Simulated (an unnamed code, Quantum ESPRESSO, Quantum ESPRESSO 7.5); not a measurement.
**honeycomb BP, 1 layer in a field-effect set-up**

How rigid are the bands of honeycomb BP, 1 layer under field-effect doping?

Method: plane-wave DFT, LDA, GBRV ultrasoft pseudopotentials (geometry by the unnamed code with PAW datasets; geometry under PBE), in Quantum ESPRESSO 7.5.

### 1. Starting point

The cell holds 2 atoms: 1 P and 1 B. Its edges and angles: a = 3.210 Å, b = 3.210 Å, c = 22.000 Å, α = 90.0°, β = 90.0°, γ = 120.0°. It derives from BP. Vacuum lies along c.

This sheet is a model structure: its symmetry is held, and its stability is not tested here.

### 2. Relaxation with the unnamed code

The geometry comes first, from a plane-wave PAW code, so that the later runs on this slab share one structure.

Contents of input.yaml:

```yaml
crystal:
  lattice:
    - [3.21, 0.0, 0.0]
    - [-1.605, 2.7799415461, 0.0]
    - [0.0, 0.0, 22.0]
  atoms:
    - { symbol: P, position: [0.6666666667, 0.3333333333, 0.5] }
    - { symbol: B, position: [0.3333333333, 0.6666666667, 0.5] }
kpoints:
  mp_grid: { grid: [12, 12, 1] }
hamiltonian:
  xc: pbe
scf:
  occupations: { method: fermi_dirac, width: 0.05 }
  convergence: { dr2_threshold: 1.0e-08 }
efield:
  axis: 3
  dipole_correction: true
  ramp_position: 0.97
  ramp_width: 0.04
relax:
  f_tol: 0.01
  cell: { fix: [c, alpha, beta] }
output:
  write_potential: true
  write_density: true
  volumetric_format: npy
```

Run with:

```
$ dft run input.yaml --threads 2 --pin off --max-ram 4096MiB --backend cpu --events-out ev --progress --plain --runs-dir out
```

Numbers of over 12 decimals in the logs are rounded to 6 here.

The log of the run:

```text
Warning: relax.cell: scf.convergence.dr2_threshold = 1e-8 eV is looser than the 2e-10 eV advised for a relaxation that steers and ends on the stress (1e-10 eV for each atom of the cell: 2). What an SCF threshold leaves in a stress goes as its square root, and in the free energy as the threshold itself, and one threshold admits the most on a small cell: [figures from the program's tests cut] Set scf.convergence.dr2_threshold to 2e-10 eV or tighter. The threshold is an SCF's pass mark: one that does not reach it within its budget of iterations ends unconverged, or closes short of it on a stop that the run arms, and scf.convergence.dr2_threshold's page says what that costs each kind of run
Engine: dft, aarch64-unknown-linux-gnu
Pseudopotentials: kind: paw
Pseudopotential: P, paw, valence charge 5, recommended cutoff 420 eV (normal), P.paw
Pseudopotential: B, paw, valence charge 3, recommended cutoff 420 eV (normal), B.paw
Functional definition: PBE
  parameter kappa = 0.804
  parameter beta = 0.066725
  exchange = pbe_x(kappa = kappa, mu = beta*pi^2/3)
  correlation = pbe_c(beta = beta)
Crystal: 2 atoms, lattice volume = 196.319 Å³
Basis set: ecut = 420 eV, 3925 PW (Γ), exchange–correlation on 48×48×300 points (8 copies of the dense FFT grid, shifted against one another)
Bands: 8, of which v1, the nominal top of the filled ones, is band 4 counted from 1 (3 counted from 0)
Symmetry: 6 space group operations
k-points: 19 of 144 (time reversal used)
Non-local potential: P, projectors of the file, l = 0: 2, l = 1: 2, l = 2: 2
Non-local potential: B, projectors of the file, l = 0: 2, l = 1: 2, l = 2: 1
PAW form: soft (Blöchl's): semilocal exchange-correlation on the pseudo side does not see the compensation charge
PAW one-centre angular grid: P, 110 points (default); XC on 64 Gauss nodes
PAW one-centre angular grid: B, 110 points (default); XC on 64 Gauss nodes
Initial density: superposition of atomic densities (neutral atoms: chi_scale 0, normalization atom), corrected by the library's trained network
Initial wavefunctions: pseudopotential atomic-orbital guess
Functional: x = pbe(κ = 0.804, μ = 0.219515), c = pbe(β = 0.066725)
SCF iter   1: F=—  HF=-911.682402 eV  |F-HF|=—  |Δ(HF+E_count)|=         —  Δρ=8.93e-4  dr2=1.74e-3  ethr=1.77e-3  p=-0.000 e·Å  D=-1.84e-6 V/Å  ΔV_dip=0.00 eV  dr2_dipole=3.75e-9  V_vac-E_F(+/−)=4.62/4.62 eV  ⟨swp⟩=8.1  Hψ=1669  notcnv=0
efield: sawtooth ramp at fractional position 0.9700 (set: `efield.ramp_position`, or a place that a band, a saddle search or an elastic batch's reference lends), width 0.0400; the density the first Hamiltonian is built on has a dipole p = -0.000 e·Å; the dipole correction subtracts the counter field D = -1.84e-6 V/Å, which shifts the + side's vacuum level by +0.00 eV against the − side's; the planar-averaged density in the ramp window peaks in size at 1.5e-6 e/Å³
preconditioner: auto → none  [insulator: Δε(μ)=0.861 eV  Ē_g=11.221 eV  σ=0.050 eV  W_gap=1.00  n_scr=10 (ndim 8)  ℏωp=7.5 eV  f_vac=0.770  D(μ)=0.00/eV (n_scr^D=0)  ε∞_Penn≈1.4]
SCF iter   2: F=—  HF=-911.683235 eV  |F-HF|=—  |Δ(HF+E_count)|=   8.32e-4  Δρ=3.24e-4  dr2=1.81e-4  ethr=2.18e-5  p=0.000 e·Å  D=3.97e-5 V/Å  ΔV_dip=-0.00 eV  dr2_dipole=1.85e-8  V_vac-E_F(+/−)=4.64/4.64 eV  ⟨swp⟩=2.3  Hψ=435  notcnv=0
SCF iter   3: F=—  HF=-911.683576 eV  |F-HF|=—  |Δ(HF+E_count)|=   3.41e-4  Δρ=1.36e-4  dr2=2.80e-5  ethr=2.27e-6  p=-0.000 e·Å  D=-8.15e-5 V/Å  ΔV_dip=0.00 eV  dr2_dipole=5.54e-8  V_vac-E_F(+/−)=4.66/4.66 eV  ⟨swp⟩=2.5  Hψ=278  notcnv=0
SCF iter   4: F=—  HF=-911.683653 eV  |F-HF|=—  |Δ(HF+E_count)|=   7.76e-5  Δρ=2.14e-5  dr2=2.95e-6  ethr=3.50e-7  p=0.000 e·Å  D=1.91e-4 V/Å  ΔV_dip=-0.00 eV  dr2_dipole=3.17e-7  V_vac-E_F(+/−)=4.67/4.67 eV  ⟨swp⟩=2.4  Hψ=281  notcnv=0
SCF iter   5: F=—  HF=-911.683643 eV  |F-HF|=—  |Δ(HF+E_count)|=   1.06e-5  Δρ=1.15e-5  dr2=1.19e-6  ethr=3.69e-8  p=-0.000 e·Å  D=-1.31e-4 V/Å  ΔV_dip=0.00 eV  dr2_dipole=1.51e-7  V_vac-E_F(+/−)=4.67/4.67 eV  ⟨swp⟩=2.5  Hψ=214  notcnv=0
SCF iter   6: F=—  HF=-911.683643 eV  |F-HF|=—  |Δ(HF+E_count)|=   1.41e-7  Δρ=3.99e-6  dr2=1.00e-7  ethr=1.49e-8  p=-0.000 e·Å  D=-3.61e-5 V/Å  ΔV_dip=0.00 eV  dr2_dipole=1.18e-8  V_vac-E_F(+/−)=4.67/4.67 eV  ⟨swp⟩=1.9  Hψ=182  notcnv=0
SCF iter   7: F=-911.683643 eV  HF=-911.683643 eV  |F-HF|=1.37e-8  |Δ(HF+E_count)|=   1.89e-8  Δρ=9.21e-7  dr2=3.14e-9  ethr=1.25e-10  p=-0.000 e·Å  D=-6.09e-6 V/Å  ΔV_dip=0.00 eV  dr2_dipole=2.76e-10  V_vac-E_F(+/−)=4.67/4.67 eV  ⟨swp⟩=9.1  Hψ=1025  notcnv=0
SCF 1 converged in 7 iterations: F = -911.683643 eV  dr2 = 3.14e-9
  greatest PAW one-centre occupation: 0.776 electrons in one spin orbital (limit 2), on the P atom at site 0 (counted from 0), in its partial waves of l = 0
relax step   1: F+E_penalty+E_count = -911.68364274 eV  Δ(F+E_penalty+E_count) = +0.000e0 eV  max|allowed force component| = 9.388e-6 eV/Å  Δτ_max = 0.0000 Å  P = +0.071 GPa  Ω = 196.319 Å³  fix = [c, alpha, beta]  reactions: c +0.000 GPa  (7 SCF iters, accepted)
Crystal: 2 atoms, lattice volume = 196.551 Å³
Initial density: handed on by an earlier stage of this run
Initial wavefunctions: those handed on with the density
iter 1 solved again at ethr=4.24e-7 eV; its pass at ethr=3.10e-3 eV (dr2=3.39e-5 eV) is discarded
SCF iter   1: F=—  HF=-911.683761 eV  |F-HF|=—  |Δ(HF+E_count)|=         —  Δρ=1.07e-4  dr2=3.52e-5  ethr=4.24e-7  p=-0.000 e·Å  D=-6.09e-6 V/Å  ΔV_dip=0.00 eV  dr2_dipole=2.87e-10  V_vac-E_F(+/−)=4.67/4.67 eV  ⟨swp⟩=2.4  Hψ=1335  notcnv=0
efield: sawtooth ramp at fractional position 0.9700 (set: `efield.ramp_position`, or a place that a band, a saddle search or an elastic batch's reference lends), width 0.0400; the density the first Hamiltonian is built on has a dipole p = -0.000 e·Å; the dipole correction subtracts the counter field D = -6.09e-6 V/Å, which shifts the + side's vacuum level by +0.00 eV against the − side's; the planar-averaged density in the ramp window peaks in size at 1.1e-7 e/Å³
preconditioner: auto → none  [insulator: Δε(μ)=0.899 eV  Ē_g=11.226 eV  σ=0.050 eV  W_gap=1.00  n_scr=10 (ndim 8)  ℏωp=7.5 eV  f_vac=0.775  D(μ)=0.00/eV (n_scr^D=0)  ε∞_Penn≈1.4]
SCF iter   2: F=—  HF=-911.683746 eV  |F-HF|=—  |Δ(HF+E_count)|=   1.48e-5  Δρ=3.08e-5  dr2=2.27e-6  ethr=4.24e-7  p=0.000 e·Å  D=5.39e-6 V/Å  ΔV_dip=-0.00 eV  dr2_dipole=2.56e-10  V_vac-E_F(+/−)=4.67/4.67 eV  ⟨swp⟩=2.2  Hψ=215  notcnv=0
[...]
SCF iter   2: F=—  HF=-911.683767 eV  |F-HF|=—  |Δ(HF+E_count)|=   1.67e-5  Δρ=3.40e-5  dr2=2.79e-6  ethr=5.15e-7  p=0.000 e·Å  D=9.74e-7 V/Å  ΔV_dip=-0.00 eV  dr2_dipole=6.98e-12  V_vac-E_F(+/−)=4.67/4.67 eV  ⟨swp⟩=2.1  Hψ=213  notcnv=0
SCF iter   3: F=—  HF=-911.683756 eV  |F-HF|=—  |Δ(HF+E_count)|=   1.12e-5  Δρ=1.04e-5  dr2=1.81e-7  ethr=3.48e-8  p=-0.000 e·Å  D=-6.46e-7 V/Å  ΔV_dip=0.00 eV  dr2_dipole=4.54e-12  V_vac-E_F(+/−)=4.67/4.67 eV  ⟨swp⟩=2.3  Hψ=223  notcnv=0
SCF iter   4: F=—  HF=-911.683756 eV  |F-HF|=—  |Δ(HF+E_count)|=   2.53e-8  Δρ=3.71e-6  dr2=1.82e-8  ethr=2.26e-9  p=0.000 e·Å  D=1.25e-6 V/Å  ΔV_dip=-0.00 eV  dr2_dipole=1.14e-11  V_vac-E_F(+/−)=4.68/4.68 eV  ⟨swp⟩=2.7  Hψ=228  notcnv=0
SCF iter   5: F=-911.683756 eV  HF=-911.683756 eV  |F-HF|=2.03e-9  |Δ(HF+E_count)|=   1.65e-9  Δρ=7.12e-7  dr2=2.46e-9  ethr=1.25e-10  p=-0.000 e·Å  D=-5.20e-6 V/Å  ΔV_dip=0.00 eV  dr2_dipole=2.43e-10  V_vac-E_F(+/−)=4.68/4.68 eV  ⟨swp⟩=9.1  Hψ=816  notcnv=0
SCF 3 converged in 5 iterations: F = -911.683756 eV  dr2 = 2.46e-9
relax step   3: F+E_penalty+E_count = -911.68375566 eV  Δ(F+E_penalty+E_count) = -1.936e-5 eV  max|allowed force component| = 1.161e-5 eV/Å  Δτ_max = 0.0000 Å  P = +0.000 GPa  Ω = 196.807 Å³  energy of the carried Pulay correction = -4.809e-5 eV  fix = [c, alpha, beta]  reactions: c -0.000 GPa  (5 SCF iters, accepted)
Initial wavefunctions: pseudopotential atomic-orbital guess (no wavefunctions were taken with the density)
iter 1 solved again at ethr=1.74e-6 eV; its pass at ethr=3.10e-3 eV (dr2=1.39e-4 eV) is discarded
SCF iter   1: F=—  HF=-911.683817 eV  |F-HF|=—  |Δ(HF+E_count)|=         —  Δρ=2.75e-6  dr2=5.14e-9  ethr=1.74e-6  p=-0.000 e·Å  D=-5.20e-6 V/Å  ΔV_dip=0.00 eV  dr2_dipole=2.63e-10  V_vac-E_F(+/−)=4.68/4.68 eV  ⟨swp⟩=3.3  Hψ=2165  notcnv=0
efield: sawtooth ramp at fractional position 0.9700 (set: `efield.ramp_position`, or a place that a band, a saddle search or an elastic batch's reference lends), width 0.0400; the density the first Hamiltonian is built on has a dipole p = -0.000 e·Å; the dipole correction subtracts the counter field D = -5.20e-6 V/Å, which shifts the + side's vacuum level by +0.00 eV against the − side's; the planar-averaged density in the ramp window peaks in size at 1.1e-7 e/Å³
eigensolver tolerance schedule: the retry pair's looser diagonalisation over-reported the residual by 27050.39 of it (diagonalisation noise at an unbounded share of the residual, at the tolerance the schedule requests for it); recorded, not acted on — ethr = c·dr2/N_el stays at c = 1.0e-1
preconditioner: auto → none  [insulator: Δε(μ)=0.897 eV  Ē_g=11.222 eV  σ=0.050 eV  W_gap=1.00  n_scr=10 (ndim 8)  ℏωp=7.5 eV  f_vac=0.775  D(μ)=0.00/eV (n_scr^D=0)  ε∞_Penn≈1.4]
SCF iter   2: F=—  HF=-911.683808 eV  |F-HF|=—  |Δ(HF+E_count)|=   9.22e-6  Δρ=1.62e-6  dr2=4.21e-9  ethr=6.42e-11  p=0.000 e·Å  D=5.80e-6 V/Å  ΔV_dip=-0.00 eV  dr2_dipole=3.14e-10  V_vac-E_F(+/−)=4.68/4.68 eV  ⟨swp⟩=15.5  Hψ=1442  notcnv=0
iter 3 met the thresholds in force, and the SCF goes on: an eigenvalue changes by 28.09 meV, over its tolerance of 3.16 meV (output.eigenvalues, Limitations)
SCF iter   3: F=-911.683808 eV  HF=-911.683808 eV  |F-HF|=4.75e-7  |Δ(HF+E_count)|=   1.44e-7  Δρ=1.19e-6  dr2=5.63e-10  ethr=5.27e-11  p=-0.000 e·Å  D=-8.38e-7 V/Å  ΔV_dip=0.00 eV  dr2_dipole=4.75e-12  V_vac-E_F(+/−)=4.68/4.68 eV  ⟨swp⟩=7.2  Hψ=884  notcnv=0
iter 4 met the thresholds in force, and the SCF goes on: an eigenvalue changes by 12.32 meV, over its tolerance of 3.16 meV (output.eigenvalues, Limitations)
SCF iter   4: F=-911.683808 eV  HF=-911.683808 eV  |F-HF|=1.25e-7  |Δ(HF+E_count)|=   3.51e-7  Δρ=4.78e-7  dr2=1.88e-10  ethr=7.03e-12  p=0.000 e·Å  D=1.15e-6 V/Å  ΔV_dip=-0.00 eV  dr2_dipole=1.16e-11  V_vac-E_F(+/−)=4.68/4.68 eV  ⟨swp⟩=7.1  Hψ=967  notcnv=0
Mixer restart at iter 4: flushing history
SCF iter   5: F=-911.683808 eV  HF=-911.683808 eV  |F-HF|=8.93e-10  |Δ(HF+E_count)|=   1.25e-7  Δρ=2.98e-7  dr2=8.89e-10  ethr=2.34e-12  p=-0.000 e·Å  D=-3.47e-6 V/Å  ΔV_dip=0.00 eV  dr2_dipole=1.09e-10  V_vac-E_F(+/−)=4.68/4.68 eV  ⟨swp⟩=7.2  Hψ=1001  notcnv=0
SCF 4 converged in 5 iterations: F = -911.683808 eV  dr2 = 8.89e-10
relax step   4: F+E_penalty+E_count = -911.68380841 eV  Δ(F+E_penalty+E_count) = -5.275e-5 eV  max|allowed force component| = 8.245e-6 eV/Å  Δτ_max = 0.0000 Å  P = +0.001 GPa  Ω = 196.807 Å³  fix = [c, alpha, beta]  reactions: c +0.000 GPa  stress off target by 7.94e-4 GPa on what of the cell is left free  SCF on the basis re-selected at this cell (its energy is not comparable with the rows above)  (5 SCF iters)
basis re-selected at this cell: Δ(F+E_penalty+E_count) = -5.275e-5 eV, ΔP = +0.000 GPa vs the last step (what re-selecting the basis moved, of the pressure what is left beyond the Pulay correction that the steps carried, after the strain that the cell walked since its last selection, with what the two solves' SCF thresholds leave and, on support functions, any second-order correction that the steps lacked; it is no m [...]
SCF converged after 5 iterations
an eigenvalue changed by more than its tolerance at an iteration that met the thresholds in force, so the SCF went on 2 times, its first undamped step at iteration 4: the last check found none over its tolerance
Free energy (F): -911.683808 eV
Harris-Foulkes:  -911.683808 eV  (|F-HF|=8.93e-10)
Internal energy: -911.683805 eV  (E = F + TS)
E sigma→0 (E₀):  -911.683807 eV
Entropy (-TS):   -0.000004 eV (-0.002 meV/atom)
Fermi energy:    -2.997055 eV
Dipole field:    D = 0.000011 V/Å  (p = 0.000012 e·Å, saw-weighted, corrected)
Work function:   Φ+ = 4.6751 eV   Φ− = 4.6753 eV
Levels:          The Fermi level and band energies are counted from a zero that moves with the ramp; work functions are not
--- Per-component energies (eV) ---
  E_band       = -75.677862
  E_kinetic    = 118.413075
  E_local      = -2062.338866  (includes V_loc(G=0)·N_el)
  E_nonlocal   = 45.928941
  E_hartree    = 965.262794
  E_xc         = -92.986487
  E_vxc        = -97.888730  (∫ρ·V_xc dr)
  E_paw        = -648.085878  (= ΣΔE_a)
  E_vpaw       = -10.317855  (= ΣTr[D̂ρ^β])
  E_aug_tail   = 0.000000  (compensation charges beyond the density's cutoff)
  E_efield     = 0.000000  (sawtooth field / dipole correction)
  E_vefield    = -0.000019  (∫n·V_field dr)
  E_ewald      = 762.122616
  E_smearing   = -0.000004  (= −TS)
  E_closure    = -0.000000  (closes the sum)
  Σ components = -911.683808   (vs F -911.683808, Δ=0.00e0)
--- Forces (eV/Å), atoms counted from 1 ---
  atom   1  P     -0.00000000    -0.00000000    -0.00000711
  atom   2  B      0.00000000    -0.00000000    -0.00002360
  max |Σ_I F_I| component: 3.07e-5 eV/Å
--- Stress (GPa, compression-positive) ---
        0.000794      -0.000000       0.000000
       -0.000000       0.000794      -0.000000
        0.000000      -0.000000       0.000079
  P = ⅓ Tr σ = 0.0006 GPa (0.006 kbar)
--- Band table (eV; the first three rows and the last of 19) ---
  k-point 0: bands = ["-17.1228", "-7.5804", "-5.1073", "-5.1073", "0.3166", "1.2020", "1.2020", "1.4413"]
  k-point 1: bands = ["-17.0175", "-7.4660", "-5.6434", "-5.3109", "0.4333", "1.0155", "1.5732", "1.6297"]
  k-point 2: bands = ["-16.7044", "-7.1255", "-6.9049", "-5.7817", "0.4996", "0.9170", "1.9663", "2.3218"]
  k-point 18: bands = ["-13.7019", "-11.3551", "-9.7039", "-3.4456", "-2.5485", "2.9365", "3.8249", "4.9978"]
--- Relaxed structure (3 steps of the walk, 3 accepted, 1 SCFs on fresh bases) ---
  F+E_penalty+E_count = -911.68380841 eV   max|allowed force component| = 8.245e-6 eV/Å   (the final SCF, on the basis selected at the relaxed cell)
  cell:  # Å, volume = 196.8072 Å³
    - [3.213985, 0.0, 0]
    - [-1.606992, 2.783392, 0]
    - [0, 0, 22.0]
  atoms:
    - { symbol: P, position: [0.666667, 0.333333, 0.500000] }
    - { symbol: B, position: [0.333333, 0.666667, 0.500000] }
```

Wall time 6.7 s (2 threads of Arm Neoverse V2, shared host); peak memory 0.41 GiB.

The steps of the relaxation:

```
step  energy less that of the first step (eV)  largest force component (eV/Å)  pressure (GPa)  volume (Å³)
   1                                   0.0000                          0.0000            0.07       196.32
   2                                  -0.0001                          0.0000            0.04       196.55
   3                                  -0.0001                          0.0000            0.00       196.81
  4*                                  -0.0002                          0.0000            0.00       196.81
```

Relaxation steps marked * repeat the geometry before them on a plane-wave basis chosen anew for their cell, so energy and pressure can jump there.

Forces are held to the 6 operations that the run works with; a distortion that breaks them can't arise in this run.

```
cell as run  before  after  change
      a (Å)   3.210  3.214  +0.1 %
      b (Å)   3.210  3.214  +0.1 %
```

Final coordinates:

```
P B
1.0
     3.21398    0.00000    0.00000
    -1.60699    2.78339    0.00000
     0.00000    0.00000   22.00000
P B
1 1
Direct
  0.66667 0.33333 0.50000
  0.33333 0.66667 0.50000
```

Numbers from this step:

```
free energy                                                      : -911.6838 eV
Fermi energy                                                     : -2.997 eV
gap by band count                                                : 0.8971 eV
symmetry operations                                              : 6
dipole along the normal                                          : 1.17e-5 e·Å
vacuum level at the upper face over a Fermi level inside the gap : 4.675 eV
vacuum level at the lower face over a Fermi level inside the gap : 4.675 eV
```

(Continued in part 2 of 8.)

[Logs are printed without paths, hosts, clocks, repeated set-up lines and the standing remarks that a program may print on its own settings, such as how far it seeks lower states.]

[Hosts, paths, dates, database ids (printed as entryN), source tags and the programs' standing remarks are cut or masked in the printed files.]

[Maps of the electrostatic potential energy from the unnamed code leave out the sawtooth potential of an applied field or a dipole correction, so their vacuum need not be flat; planar profiles and work functions include it.]
